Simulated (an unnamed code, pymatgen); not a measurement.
# BeS₂: diffraction from a script

Aim: the powder lines of BeS2, from the structure by a short script. The structure is made up (other elements in a known structure type) and was relaxed with DFT (PBE) in that symmetry; it need not be stable.

Library: pymatgen 2026.9.24; kinematic powder X-ray diffraction, neutral independent atoms without anomalous dispersion, Lorentz-polarisation factor of an unpolarised beam without monochromator. For the neutron runs: kinematic powder neutron diffraction, constant wavelength, bound coherent scattering lengths of natural elements, Lorentz factor 1/(sin² θ cos θ), nuclear scattering alone.

## Run 1: Mo Kα1 X-rays, λ = 0.7093 Å

Contents of sample.cif:

```cif
data_sample
_cell_length_a 3.37186
_cell_length_b 3.37186
_cell_length_c 4.34286
_cell_angle_alpha 90.0000
_cell_angle_beta 90.0000
_cell_angle_gamma 120.0000
_space_group_name_H-M_alt 'P-3m1'
_space_group_IT_number 164
loop_
_space_group_symop_operation_xyz
  'x,y,z'
  '-x,-y,-z'
  '-y,x-y,z'
  'y,-x+y,-z'
  '-x+y,-x,z'
  'x-y,x,-z'
  'y,x,-z'
  '-y,-x,z'
  'x-y,-y,-z'
  '-x+y,y,z'
  '-x,-x+y,-z'
  'x,x-y,z'
loop_
_atom_site_label
_atom_site_type_symbol
_atom_site_fract_x
_atom_site_fract_y
_atom_site_fract_z
_atom_site_occupancy
  S1 S 0.666667 0.333333 0.73664 1
  Be1 Be 0.000000 0.000000 0.000000 1
```

File run.py:

```python
from pymatgen.analysis.diffraction.xrd import XRDCalculator
from pymatgen.io.cif import CifParser

s = CifParser("sample.cif", occupancy_tolerance=1.01).parse_structures(primitive=False)[0]
print(s.composition.formula, "|", len(s), "sites | density %.3f g/cm^3" % s.density)
calc = XRDCalculator(wavelength="MoKa1")
pat = calc.get_pattern(s, two_theta_range=(2, 35))
print("2theta      d       I   hkl x multiplicity")
for tt, d, i, hkls in zip(pat.x, pat.d_hkls, pat.y, pat.hkls):
    if i >= 1:
        print("%7.3f %7.4f %7.2f  " % (tt, d, i) + " ".join("(" + " ".join(map(str, h["hkl"])) + ")x%d" % h["multiplicity"] for h in hkls))
```

```console
$ python run.py
```

```text
Be1 S2 | 3 sites | density 2.840 g/cm^3
2theta      d       I   hkl x multiplicity
 13.952  2.9201   18.70  (1 0 -1 0)x6
 16.831  2.4233  100.00  (1 0 -1 1)x12
 18.800  2.1714   12.48  (0 0 0 2)x2
 23.487  1.7425   17.05  (1 0 -1 2)x12
 24.287  1.6859   25.21  (2 -1 -1 0)x6
 28.116  1.4601    2.19  (2 0 -2 0)x6
 29.697  1.3839   17.26  (2 0 -2 1)x12
 30.891  1.3317   15.81  (2 -1 -1 2)x12
 31.738  1.2970   12.97  (1 0 -1 3)x12
 34.040  1.2116    5.51  (2 0 -2 2)x12
```

It took 1 s on 4 threads of Arm Neoverse V2, with other jobs on the host, peak memory 0.17 GiB.

10 lines are printed; the strongest is 011 at 16.83° (d = 2.423 Å).

## Run 2: neutrons of λ = 1.622 Å

File run.py:

```python
from pymatgen.analysis.diffraction.neutron import NDCalculator
from pymatgen.core import Structure

s = Structure.from_file("sample.cif")
print(s.composition.formula, "|", len(s), "sites | density %.3f g/cm^3" % s.density)
calc = NDCalculator(wavelength=1.622, debye_waller_factors={"S": 1.58, "Be": 2.7})
pat = calc.get_pattern(s, two_theta_range=(0, 100))
from math import pi
print("  2theta        Q        d        I  hkl")
for tt, d, i, hkls in zip(pat.x, pat.d_hkls, pat.y, pat.hkls):
    if i >= 0.5:
        print(f"{tt:8.3f} {2 * pi / d:8.4f} {d:8.4f} {i:8.2f}  " + " ".join("(" + " ".join(map(str, h["hkl"])) + ")x%d" % h["multiplicity"] for h in hkls))
```

```console
$ python run.py
```

```text
Be1 S2 | 3 sites | density 2.840 g/cm^3
  2theta        Q        d        I  hkl
  21.526   1.4468   4.3429    35.20  (0 0 0 1)x2
  32.249   2.1517   2.9201    19.71  (1 0 -1 0)x6
  39.105   2.5929   2.4233   100.00  (1 0 -1 1)x12
  55.476   3.6059   1.7425    57.91  (1 0 -1 2)x12
  57.507   3.7268   1.6859    44.21  (2 -1 -1 0)x6
  62.131   3.9978   1.5717    19.46  (2 -1 -1 1)x12
  67.484   4.3034   1.4601     3.11  (2 0 -2 0)x6
  68.143   4.3404   1.4476     4.34  (0 0 0 3)x2
  71.749   4.5401   1.3839    25.19  (2 0 -2 1)x12
  77.407   4.8444   1.2970    17.14  (1 0 -1 3)x12
  84.033   5.1857   1.2116    22.00  (2 0 -2 2)x12
  94.581   5.6928   1.1037     2.32  (3 -1 -2 0)x12
  95.193   5.7208   1.0983    11.87  (2 -1 -1 3)x12
  96.658   5.7871   1.0857     4.44  (0 0 0 4)x2
  98.604   5.8738   1.0697    25.06  (3 -1 -2 1)x24
```

Run time: 1 s on 4 threads of Arm Neoverse V2, with other jobs on the host, peak memory 0.17 GiB.

15 lines are printed; the strongest is 011 at 39.10° (d = 2.423 Å).

## Run 3: X-rays of λ = 0.1173 Å

File run.py:

```python
from pymatgen.analysis.diffraction.xrd import XRDCalculator
from pymatgen.core import Lattice, Structure

s = Structure.from_spacegroup(
    "P-3m1", Lattice.hexagonal(3.37186, 4.34286),
    ["S", "Be"],
    [[2/3, 1/3, 0.73664],
     [0, 0, 0]], tol=1e-3)
print(s.composition.formula, "|", len(s), "sites | density %.3f g/cm^3" % s.density)
calc = XRDCalculator(wavelength=0.1173, debye_waller_factors={"S": 1.81, "Be": 2.55})
pat = calc.get_pattern(s, two_theta_range=(0, 7))
rows = sorted(zip(pat.y, pat.x, pat.d_hkls, pat.hkls), key=lambda r: -r[0])[:25]
print("the strongest lines\n     I   2theta       d  hkl")
for i, tt, d, hkls in rows:
    print("%6.1f %8.3f %7.4f  " % (i, tt, d) + " ".join("(" + " ".join(map(str, h["hkl"])) + ")x%d" % h["multiplicity"] for h in hkls))
```

```console
$ python run.py
```

```text
Be1 S2 | 3 sites | density 2.840 g/cm^3
the strongest lines
     I   2theta       d  hkl
 100.0    2.774  2.4233  (1 0 -1 1)x12
  21.9    3.987  1.6859  (2 -1 -1 0)x6
  19.6    2.302  2.9201  (1 0 -1 0)x6
  14.9    3.858  1.7425  (1 0 -1 2)x12
  13.3    4.858  1.3839  (2 0 -2 1)x12
  12.2    3.095  2.1714  (0 0 0 2)x2
  12.2    5.049  1.3317  (2 -1 -1 2)x12
   9.6    5.184  1.2970  (1 0 -1 3)x12
   9.1    6.286  1.0697  (3 -1 -2 1)x24
   3.7    5.549  1.2116  (2 0 -2 2)x12
   3.5    6.541  1.0280  (2 0 -2 3)x12
   2.8    6.835  0.9839  (3 -1 -2 2)x24
   2.2    6.909  0.9734  (3 0 -3 0)x6
   1.8    4.604  1.4601  (2 0 -2 0)x6
   1.2    6.092  1.1037  (3 -1 -2 0)x12
   1.1    6.193  1.0857  (0 0 0 4)x2
   1.1    6.608  1.0177  (1 0 -1 4)x12
   0.7    6.122  1.0983  (2 -1 -1 3)x12
   0.4    4.644  1.4476  (0 0 0 3)x2
   0.0    1.548  4.3429  (0 0 0 1)x2
```

Time and hardware: 1 s on 4 threads of Arm Neoverse V2 (shared host), peak memory 0.17 GiB.

20 lines are printed; the strongest is 011 at 2.77° (d = 2.423 Å).

**Reading.** The cell of run 1 is trigonal, P-3m1. In the true structure no condition holds for general hkl: the lattice is primitive. The space group sets no further condition on zones or rows. Absences alone leave P3, P-3, P312, P321, P3m1, P31m, P-31m, P-3m1, P6, P-6, P6/m, P622, P6mm, P-6m2, P-62m and P6/mmm; intensities must choose among them. The listed lines don't settle it: they also obey conditions that the true group lacks (for one, hhl: l=2n), since the lines that break them are weak, overlapped or out of range. Groups such as P31c, P-31c, P6_3mc, P-62c, P6_3/mmc, P6_3, P6_3/m and P6_322, each with conditions of its own, can't be excluded from this list. pymatgen writes hexagonal indices with four numbers and prints one member of each family of equal d, which need not be the member that the centring allows; its multiplicities count absent members too.

[Logs are printed without paths, hosts, clocks, repeated set-up lines and the standing remarks that a program may print on its own settings, such as how far it seeks lower states.]

[A formula made up here can match a known compound.]
